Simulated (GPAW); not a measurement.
# 1T-PdS2 monolayer: dipole along the normal against field, fitted and tested on a withheld row

System: 1T-PdS2 monolayer, 2 S and 1 Pd in the cell. Cell as run: a = 3.554, b = 3.554, c = 20.491 Å, angles 90.0, 90.0, 120.0°, 3 atoms. From the study “Screening of a field by 1T-PdS2 monolayer”.

Method: GPAW, PAW setups; layer in a repeated cell with vacuum, relaxation of atoms and in-plane cell; induced dipole against applied field (GPAW 26.7.0). Settings shared by all rows: cutoff 400 eV. The levels nearest the Fermi level on the mesh lie 1.23 eV apart, so the slab is gapped there: the smearing puts the Fermi level inside the gap, and from either face the ionisation energy is the work function plus 0.62 eV. Both are Kohn-Sham levels on the mesh, and semilocal gaps are too small, so the affinity tends to come out too large and the ionisation energy too small. The layer's cell and atoms come from the relaxation; spin-orbit coupling and temperature are left out.

Results; the value marked ? is withheld:

```tsv
field (V/Å)	dipole along the normal (e·Å)
-0.2	-0.0545
-0.1	-0.0273
-0.05	-0.0136
0	?
0.05	0.0136
0.1	0.0273
0.2	0.0545
0.3	0.0818
```

Fit the rows given and predict the dipole along the normal at field = 0 V/Å.

**Law.** In a weak field the induced dipole is proportional to the field, so the points should lie on a straight line whose intercept is the permanent dipole. In symbols, p = c0 + c1 F, with dipole along the normal in e·Å.

**Fit.** Least squares on 7 rows: the means are 0.0428571 for F and 0.0116857 for the value; the sums about the means are Sxx = 0.182143 and Sxy = 0.0496543. So c1 = Sxy/Sxx = 0.272612 and c0 = 0.0116857 − c1 × 0.0428571 = 2.3529e-6.

```tsv
field (V/Å)	computed	fit	computed − fit
-0.2	-0.0545	-0.05452	0.00002
-0.1	-0.0273	-0.02726	-0.00004
-0.05	-0.0136	-0.01363	0.00003
0.05	0.0136	0.01363	-0.00003
0.1	0.0273	0.02726	0.00004
0.2	0.0545	0.05452	-0.00002
0.3	0.0818	0.08179	0.00001
```

The slope, 0.273 e Å²/V, is the response of the cell; times 14.40 eV Å it is a polarisability volume α of 3.93 Å³. Over the cell's area of 10.94 Å², 4πα/A = 4.51 Å, which in a slab model is d (1 − 1/ε).

**Prediction.** At field = 0 V/Å the law predicts 0.00000 e·Å. The computed value is -0.0002 e·Å, 0.00020 below the prediction. The row lies between fitted rows, so this is an interpolation. The miss is 6.8 times the rms residual of the fit, 0.00003.

Wall times in the study that this comes from, which may hold more runs than are used here (GPAW, whole script, PBE, PdS2, 3 atoms, k-mesh 9×9, cutoff 400 eV): 8 runs, 29 s to 2 min each, on 1 thread of Arm Neoverse V2, shared host.

[Logs are printed without paths, hosts, clocks, repeated set-up lines and the standing remarks that a program may print on its own settings, such as how far it seeks lower states.]

[Hosts, paths, dates, database ids (printed as entryN), source tags and the programs' standing remarks are cut or masked in the printed files.]
